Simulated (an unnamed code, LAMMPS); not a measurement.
# Structural relaxation of amorphous ZrO2 at 5.20 g/cm^3 (84 atoms), part 3 of 4

Wanted: the relaxed structure of amorphous ZrO2 at 5.20 g/cm^3 (84 atoms) and its electronic structure.

unnamed code; Kohn-Sham DFT, PBE, PAW (set soft_2), plane waves.

The cell: 28 Zr and 56 O. The quench rate of 50 K/ps is orders of magnitude faster than experiment. The starting topology of bonds comes from the classical model. Only the Γ point is sampled in the main run, in a cell whose shortest periodic width is 10 Å.

So far. Step 4 (Relaxation): The relaxation changed the energy by -22.6 meV/atom, and atoms moved by 0.17 Å r.m.s., 0.41 Å at most.

## 6. Single point at the relaxed geometry

One more single point at the end of the walk gives the fuller output and checks the residual forces.

Contents of input.yaml:

```yaml
crystal:
  lattice:
    - [10.3283, 0.0, 0.0]
    - [0.0, 10.3283, 0.0]
    - [0.0, 0.0, 10.3283]
  atoms:
    - { symbol: Zr, position: [0.88944, 0.38228, 0.53118] }
    - { symbol: Zr, position: [0.76771, 0.87172, 0.83569] }
    - { symbol: Zr, position: [0.68123, 0.49015, 0.78884] }
    - { symbol: Zr, position: [0.42545, 0.54666, 0.25684] }
    - { symbol: Zr, position: [0.21045, 0.40524, 0.42943] }
    - { symbol: Zr, position: [0.5133, 0.85721, 0.27921] }
    - { symbol: Zr, position: [0.36239, 0.97439, 0.91922] }
    - { symbol: Zr, position: [0.88396, 0.90529, 0.18355] }
    - { symbol: Zr, position: [0.01956, 0.59986, 0.23746] }
    - { symbol: Zr, position: [0.08747, 0.77702, 0.92062] }
    - { symbol: Zr, position: [0.63941, 0.11273, 0.11042] }
    - { symbol: Zr, position: [0.60322, 0.14844, 0.76533] }
    - { symbol: Zr, position: [0.12132, 0.92283, 0.39315] }
    - { symbol: Zr, position: [0.0704, 0.17238, 0.65056] }
    - { symbol: Zr, position: [0.58104, 0.72428, 0.57291] }
    - { symbol: Zr, position: [0.40296, 0.02923, 0.54224] }
    - { symbol: Zr, position: [0.56473, 0.2875, 0.37539] }
    - { symbol: Zr, position: [0.35922, 0.43962, 0.69886] }
    - { symbol: Zr, position: [0.02769, 0.24398, 0.20506] }
    - { symbol: Zr, position: [0.38986, 0.30512, 0.98829] }
    - { symbol: Zr, position: [0.44399, 0.67748, 0.96478] }
    - { symbol: Zr, position: [0.24271, 0.73159, 0.66137] }
    - { symbol: Zr, position: [0.75283, 0.48821, 0.11301] }
    - { symbol: Zr, position: [0.75385, 0.03207, 0.4861] }
    - { symbol: Zr, position: [0.31562, 0.1107, 0.22385] }
    - { symbol: Zr, position: [0.9188, 0.69554, 0.5922] }
    - { symbol: Zr, position: [0.05999, 0.4616, 0.88425] }
    - { symbol: Zr, position: [0.87165, 0.22158, 0.92244] }
    - { symbol: O, position: [0.85782, 0.45623, 0.92063] }
    - { symbol: O, position: [0.12211, 0.06317, 0.25122] }
    - { symbol: O, position: [0.3494, 0.62099, 0.80021] }
    - { symbol: O, position: [0.7184, 0.36585, 0.46348] }
    - { symbol: O, position: [0.0346, 0.2977, 0.01194] }
    - { symbol: O, position: [0.88944, 0.16403, 0.56251] }
    - { symbol: O, position: [0.20644, 0.88044, 0.79245] }
    - { symbol: O, position: [0.68217, 0.71173, 0.75807] }
    - { symbol: O, position: [0.08475, 0.63591, 0.77561] }
    - { symbol: O, position: [0.18722, 0.0384, 0.54672] }
    - { symbol: O, position: [0.92466, 0.42072, 0.20925] }
    - { symbol: O, position: [0.25273, 0.29869, 0.60251] }
    - { symbol: O, position: [0.47438, 0.71287, 0.15605] }
    - { symbol: O, position: [0.54337, 0.53475, 0.64136] }
    - { symbol: O, position: [0.48194, 0.24188, 0.17223] }
    - { symbol: O, position: [0.82894, 0.53124, 0.654] }
    - { symbol: O, position: [0.40969, 0.41296, 0.40599] }
    - { symbol: O, position: [0.40861, 0.82152, 0.6102] }
    - { symbol: O, position: [0.68081, 0.1327, 0.31923] }
    - { symbol: O, position: [0.01317, 0.358, 0.70768] }
    - { symbol: O, position: [0.60704, 0.45747, 0.24212] }
    - { symbol: O, position: [0.25496, 0.55272, 0.56854] }
    - { symbol: O, position: [0.0423, 0.29732, 0.4168] }
    - { symbol: O, position: [0.767, 0.7787, 0.51085] }
    - { symbol: O, position: [0.91069, 0.96477, 0.38285] }
    - { symbol: O, position: [0.27542, 0.80523, 0.00492] }
    - { symbol: O, position: [0.39129, 0.49135, 0.06546] }
    - { symbol: O, position: [0.72635, 0.28509, 0.06214] }
    - { symbol: O, position: [0.92814, 0.82501, 0.74512] }
    - { symbol: O, position: [0.6903, 0.91177, 0.18769] }
    - { symbol: O, position: [0.40944, 0.06245, 0.73765] }
    - { symbol: O, position: [0.89386, 0.09895, 0.12703] }
    - { symbol: O, position: [0.57052, 0.92976, 0.45896] }
    - { symbol: O, position: [0.74291, 0.28837, 0.7726] }
    - { symbol: O, position: [0.91734, 0.85391, 0.99231] }
    - { symbol: O, position: [0.39581, 0.16068, 0.39571] }
    - { symbol: O, position: [0.09604, 0.77835, 0.53028] }
    - { symbol: O, position: [0.24759, 0.38297, 0.86235] }
    - { symbol: O, position: [0.07625, 0.60301, 0.02996] }
    - { symbol: O, position: [0.21781, 0.5547, 0.29218] }
    - { symbol: O, position: [0.83731, 0.65795, 0.17824] }
    - { symbol: O, position: [0.70478, 0.98654, 0.68543] }
    - { symbol: O, position: [0.27844, 0.13496, 0.01735] }
    - { symbol: O, position: [0.97736, 0.55221, 0.44353] }
    - { symbol: O, position: [0.51898, 0.85332, 0.91058] }
    - { symbol: O, position: [0.99822, 0.11172, 0.81297] }
    - { symbol: O, position: [0.04875, 0.79813, 0.24636] }
    - { symbol: O, position: [0.51195, 0.14026, 0.94562] }
    - { symbol: O, position: [0.50167, 0.35356, 0.8184] }
    - { symbol: O, position: [0.4565, 0.99061, 0.14093] }
    - { symbol: O, position: [0.21671, 0.29505, 0.23142] }
    - { symbol: O, position: [0.73637, 0.0608, 0.92249] }
    - { symbol: O, position: [0.32224, 0.92079, 0.35115] }
    - { symbol: O, position: [0.62512, 0.56419, 0.96428] }
    - { symbol: O, position: [0.50808, 0.68251, 0.39314] }
    - { symbol: O, position: [0.57167, 0.16672, 0.56464] }
kpoints:
  mp_grid: { grid: [1, 1, 1] }
hamiltonian:
  xc: pbe
scf:
  occupations: { method: fermi_dirac, width: 0.025 }
output:
  forces: true
  stress: true
  populations: true
  dos:
    method: { smearing: { sigma: 0.08 } }
    de: 0.05
    projected: { site_lists: { O: [O], Zr: [Zr] } }
  eigenvalues: true
  write_density: true
  write_potential: true
  volumetric_format: npy
```

Started as:

```sh
dft run input.yaml --threads 4 --pin off --max-ram 8192MiB --backend cpu --events-out ev --progress --plain --runs-dir out
```

Numbers of over 12 decimals in the logs are rounded to 6 here.

Log:

```text
[...]
Crystal: 84 atoms, lattice volume = 1101.759 Å³
Basis set: ecut = 420 eV, 21559 PW (Γ), exchange–correlation on 144×144×144 points (8 copies of the dense FFT grid, shifted against one another)
Bands: 420, of which v1, the nominal top of the filled ones, is band 336 counted from 1 (335 counted from 0)
Symmetry: 1 space group operations
[...]
k-points: 1
[...]
SCF iter   1: F=—  HF=-149059.162706 eV  |F-HF|=—  |Δ(HF+E_count)|=         —  Δρ=3.98e-3  dr2=1.45e-1  ethr=1.77e-3  ⟨swp⟩=5.0  Hψ=1536  notcnv=0  defer=45
[...]
SCF iter   9: F=-149059.154126 eV  HF=-149059.154125 eV  |F-HF|=8.48e-8  |Δ(HF+E_count)|=   1.31e-7  Δρ=2.41e-6  dr2=7.75e-8  ethr=1.49e-11  ⟨swp⟩=15.0  Hψ=3323  notcnv=0
SCF 1 converged in 9 iterations: F = -149059.154126 eV  dr2 = 7.75e-8
[...]
SCF converged after 9 iterations
Free energy (F): -149059.154126 eV
[...]
Internal energy: -149059.154126 eV  (E = F + TS)
E sigma→0 (E₀):  -149059.154126 eV
Fermi energy:    10.601050 eV
[...]
--- Forces (eV/Å), atoms counted from 1 ---
  atom   1  Zr     0.01396692     0.00892108    -0.01658753
  atom   2  Zr     0.00064734    -0.00011181    -0.00382489
  atom   3  Zr    -0.01092805     0.00268494     0.00896569
  atom   4  Zr    -0.02320970     0.00165576     0.00177788
  atom   5  Zr     0.00506361     0.00359286    -0.00084594
  atom   6  Zr     0.00702340    -0.01231100     0.00482034
  atom   7  Zr     0.00319449    -0.00659766    -0.01337018
  atom   8  Zr     0.00015263    -0.00739575    -0.00807013
  atom   9  Zr     0.00679104    -0.00697894     0.00484524
  atom  10  Zr    -0.00182945    -0.01341295     0.00198536
  atom  11  Zr    -0.00452287     0.00070702     0.00711595
  atom  12  Zr    -0.00126589     0.01194079     0.00773656
  atom  13  Zr    -0.00481152     0.00035945    -0.01057916
  atom  14  Zr    -0.00486187     0.00949903     0.00395460
[...]
atom  83  O      0.01440701    -0.00163788     0.00988303
  atom  84  O      0.00577010    -0.00286275     0.00743204
  max |Σ_I F_I| component: 8.54e-5 eV/Å
--- Stress (GPa, compression-positive) ---
       -3.414335      -0.975018      -1.085009
       -0.975018      -1.735519       0.831297
       -1.085009       0.831297      -1.239773
  P = ⅓ Tr σ = -2.1299 GPa (-21.299 kbar)
--- Band table (eV) ---
[...]
--- Löwdin populations: 84 sites ---
  site symbol       q [e]
     0     Zr     10.5965
     1     Zr     10.5328
     2     Zr     10.5230
[...]
83      O      6.7029
  spilling = 0.004362 (of n_electrons = 672.000000)
```

It took 12 s on 4 threads of Intel Xeon Platinum 8488C (Sapphire Rapids), shared host; peak memory 1.6 GiB.

The run gave:

| Item | Value |
| --- | --- |
| free energy | -149059.1541 eV |
| free energy per atom | -1774.5137 eV/atom |
| SCF cycles | 9 |
| pressure | -2.13 GPa |
| r.m.s. force component | 0.00829 eV/Å |
| longest force | 0.02949 eV/Å |
| Fermi energy | 10.6 eV |
| gap (highest filled to lowest empty level) | 3.53 eV |
| spilling of the projection | 0.004362 |

Löwdin charges by element and coordination (they lack the spilled electrons, 0.035 e an atom on average):

```
element  coordination  atoms  mean charge (e)  spread   least    most
      O           all     56           -0.675  0.0274  -0.731  -0.593
      O             2      2           -0.609  0.0157  -0.624  -0.593
      O             3     41           -0.672  0.0231  -0.708  -0.607
      O             4     13           -0.694  0.0214  -0.731  -0.646
     Zr           all     28             1.45  0.0295    1.38    1.51
     Zr             6     18             1.46  0.0244    1.40    1.49
     Zr             7      9             1.44  0.0358    1.38    1.51
     Zr             8      1             1.43       0    1.43    1.43
```

Density of states as counts of states in windows of 1 eV (from the Fermi level), total and the larger projections:

```
from (eV)  to (eV)  total   O p  Zr d
      -10       -7    0.0   0.0   0.0
       -7       -6   21.1  14.3   5.6
       -6       -5   74.5  52.5  18.7
       -5       -4   73.7  57.1  13.0
       -4       -3   81.1  69.2   8.7
       -3       -2   76.7  70.5   4.2
       -2       -1    8.8   8.3   0.4
       -1        1    0.0   0.0   0.0
        1        2    7.9   0.7   6.7
        2        3   60.0   6.7  50.0
        3        4   69.6  10.3  54.4
```

Between -26 and -10 eV lie 112 more states.

The stored curve holds about 448 of the 672 electrons; the rest, give or take the few that broadening carries across the Fermi level, lie in deeper levels below its range.

The levels nearest the highest filled one (over half full), pooled over k-points and spins:

```
level less the highest filled one (eV)  occupation
                                -0.279           2
                                -0.236           2
                                -0.211           2
                                -0.134           2
                                -0.104           2
                                     0           2
                                  3.53           0
                                  3.61           0
                                  3.67           0
                                  3.76           0
                                  3.78           0
                                  3.84           0
```

Electrostatic potential energy in the ac plane at fractional y = 0.288, with atoms of Zr and O within 0.2 Å of it. With pseudopotentials it is smooth inside the atoms' cores, unlike the true potential.

Values in eV, 13 rows by 16 columns, each cell a mean:
```
 -7   5  15  14   6 -26 -41 -18   9  14  15  13   6 -14 -18   1
 11  13  15  15  12   6   2   7  11  13  13  12   7  -9 -12   4
 13  13  14  15  14  13  12  10   6  10  10 -20 -23   8  10  12
  6   9  12  14  14  12  11  13  12  11  11  -6  -7  13  14  12
  7   6  10  -5 -16  10  12  13  14  14  14  15  14  12  10  10
  9   9  11  -8 -20  10  14  14  14  14  15  15  12   5   0   5
  1   6  11   9  11  14  14  11   4   3  10  13  12   5   1   7
-32 -19   9   5   8  13  14   2 -34 -40 -10  11  14  12  11   7
  1   6  11  10  12  14  13   2 -33 -40 -11  11  15  14  13  11
-26 -10   0 -28  -4  14  14  11   5   3   9  13  15  14  10  -5
-41 -21   2 -14   3  13  13 -10  -2  13  14  14  15  14   9 -14
 -2   5  13  14  12   6   3   4  10  14  10 -16  -4  14  12   7
-33 -10  15  14   6 -25 -40 -17   9  14   9 -23 -10   8   7   3
```
Columns run along a (10.3 Å; values clipped at the 3rd and 97th percentile), rows up along c (10.3 Å). Atoms in or near the plane, at fractional coordinates: Zr at (0.56, 0.38), Zr at (0.39, 0.99), O at (0.03, 0.01), O at (0.25, 0.60), O at (0.04, 0.42), O at (0.73, 0.06), O at (0.74, 0.77), O at (0.22, 0.23).

Valence density in the ac plane at fractional y = 0.288, with atoms of Zr and O within 0.2 Å of it. It is the smooth field of the valence electrons, not physical close to the nuclei.

Ten even steps from '0' (0.0 e/Å³) to '9' (6.7 e/Å³), each cell a mean:
```
45200000025552000000000011101
00000000002321000000000023210
00000000000000000000000012100
00000000000000110000011000000
00000000000000110000376200000
00000000000000000001498200000
11000000000000000000132100000
11000001100000000000000000000
00000136410000000000000000000
00000159710000000000000000000
00000024200000000000000000000
00000000000000000000000000000
23200000000000001000000000000
69610000000000134310000000001
47410000000000255530000000001
11100000000000155520000000000
00000111000000012200000000000
22101475100000000000000000001
55311696100001110000000000002
44200232000013420000000000002
11000000000002210000110000000
11000000000000000001573100000
45200000002321000002795100001
89510000025552000000342000002
```
Columns run along a (10.3 Å), rows up along c (10.3 Å). Atoms in or near the plane, at fractional coordinates: Zr at (0.56, 0.38), Zr at (0.39, 0.99), O at (0.03, 0.01), O at (0.25, 0.60), O at (0.04, 0.42), O at (0.73, 0.06), O at (0.74, 0.77), O at (0.22, 0.23).

Mean Löwdin charges: O -0.67, Zr +1.45 e (they miss 0.44 % of the electrons, so they add up to more than the cell's charge). The largest share in the top eV of filled states is O p (94 % of the projected weight), and in the lowest eV of empty states Zr d (86 % of the projected weight).

A closer look about O77, which has 4 bonded neighbours where the commonest count for O is 3: 10 atoms, nearest first, numbered in the order of the input, with positions taken from that point.

```
atom      x      y      z  distance (Å)  bonds  Löwdin charge (e)
 O77   0.00   0.00   0.00          0.00      4              -0.70
Zr18  -1.47   0.89  -1.23          2.12      6               1.44
Zr20  -1.15  -0.50   1.75          2.16      6               1.49
 Zr3   1.85   1.41  -0.31          2.35      7               1.48
Zr12   1.05  -2.12  -0.55          2.43      7               1.42
 O76   0.11  -2.20   1.31          2.57      4              -0.65
 O62   2.49  -0.67  -0.47          2.62      3              -0.66
 O42   0.43   1.87  -1.83          2.65      3              -0.69
 O66  -2.62   0.30   0.45          2.68      3              -0.67
 O82   1.28   2.18   1.51          2.94      3              -0.69
```

The column of bonds counts only the pairs O-Zr within 2.88 Å; other neighbours, such as metal atoms beside each other in a compound, aren't counted, and periodic images can show an atom twice.

## 7. K-mesh 2×2×2

A denser mesh tests the sampling of the Brillouin zone.

Edit input.yaml of step 6 so:

```diff
@@ -8,3 +8,3 @@
 kpoints:
-  mp_grid: { grid: [1, 1, 1] }
+  mp_grid: { grid: [2, 2, 2] }
 hamiltonian:
@@ -22,4 +22 @@
   eigenvalues: true
-  write_density: true
-  write_potential: true
-  volumetric_format: npy
```

Log:

```text
[...]
Crystal: 84 atoms, lattice volume = 1101.759 Å³
Basis set: ecut = 420 eV, 21559 PW (Γ), exchange–correlation on 144×144×144 points (8 copies of the dense FFT grid, shifted against one another)
Bands: 420, of which v1, the nominal top of the filled ones, is band 336 counted from 1 (335 counted from 0)
Symmetry: 1 space group operations
[...]
k-points: 8
[...]
SCF iter   1: F=—  HF=-149059.225241 eV  |F-HF|=—  |Δ(HF+E_count)|=         —  Δρ=3.94e-3  dr2=1.40e-1  ethr=1.77e-3  ⟨swp⟩=4.6  Hψ=12293  notcnv=0  defer=350
[...]
SCF iter   8: F=—  HF=-149059.217191 eV  |F-HF|=—  |Δ(HF+E_count)|=   2.96e-6  Δρ=1.11e-5  dr2=1.30e-6  ethr=3.81e-10  ⟨swp⟩=2.0  Hψ=4547  notcnv=0  defer=605
SCF iter   9: F=-149059.217191 eV  HF=-149059.217191 eV  |F-HF|=7.86e-8  |Δ(HF+E_count)|=   1.15e-7  Δρ=2.37e-6  dr2=7.49e-8  ethr=1.49e-11  ⟨swp⟩=10.8  Hψ=15584  notcnv=0
SCF 1 converged in 9 iterations: F = -149059.217191 eV  dr2 = 7.49e-8
[...]
SCF converged after 9 iterations
Free energy (F): -149059.217191 eV
[...]
Internal energy: -149059.217191 eV  (E = F + TS)
E sigma→0 (E₀):  -149059.217191 eV
Fermi energy:    10.616702 eV
[...]
Σ components = -149059.217191   (vs F -149059.217191, Δ=0.00e0)
--- Forces (eV/Å), atoms counted from 1 ---
  atom   1  Zr    -0.04325156     0.00118635    -0.02728434
  atom   2  Zr     0.00925178     0.00265788     0.01079427
  atom   3  Zr    -0.01191065     0.00113774    -0.02209862
  atom   4  Zr    -0.01224484    -0.00879301    -0.03585958
[...]
atom  84  O      0.01885636    -0.00064441     0.01282573
  max |Σ_I F_I| component: 8.12e-5 eV/Å
--- Stress (GPa, compression-positive) ---
       -3.376072      -0.957455      -1.093244
       -0.957455      -1.767668       0.843354
       -1.093244       0.843354      -1.210041
  P = ⅓ Tr σ = -2.1179 GPa (-21.179 kbar)
--- Band table (eV; the first three rows and the last of 8) ---
[...]
--- Löwdin populations: 84 sites ---
  site symbol       q [e]
     0     Zr     10.5919
     1     Zr     10.5301
     2     Zr     10.5234
[...]
83      O      6.7047
  spilling = 0.004373 (of n_electrons = 672.000000)
```

The job ended after 1.7 min (4 threads; peak memory 6 GiB; 6.8 min of CPU time).

The program notes that it cut back its work space to fit the memory limit.

Geometry and reference: those of the single point at the relaxed geometry.

Forces differ from those of the single point at the relaxed geometry by 19 meV/Å r.m.s.; the energy by -0.75 meV/atom and the gap by -0.013 eV. It took 1.7 min and 9 cycles; the reference's time can't be set against it, since the two runs asked for unlike analyses.

[end of part 3 of 4]

[Logs are printed without paths, hosts, clocks, repeated set-up lines and the standing remarks that a program may print on its own settings, such as how far it seeks lower states.]

[Hosts, paths, dates, database ids (printed as entryN), source tags and the programs' standing remarks are cut or masked in the printed files.]
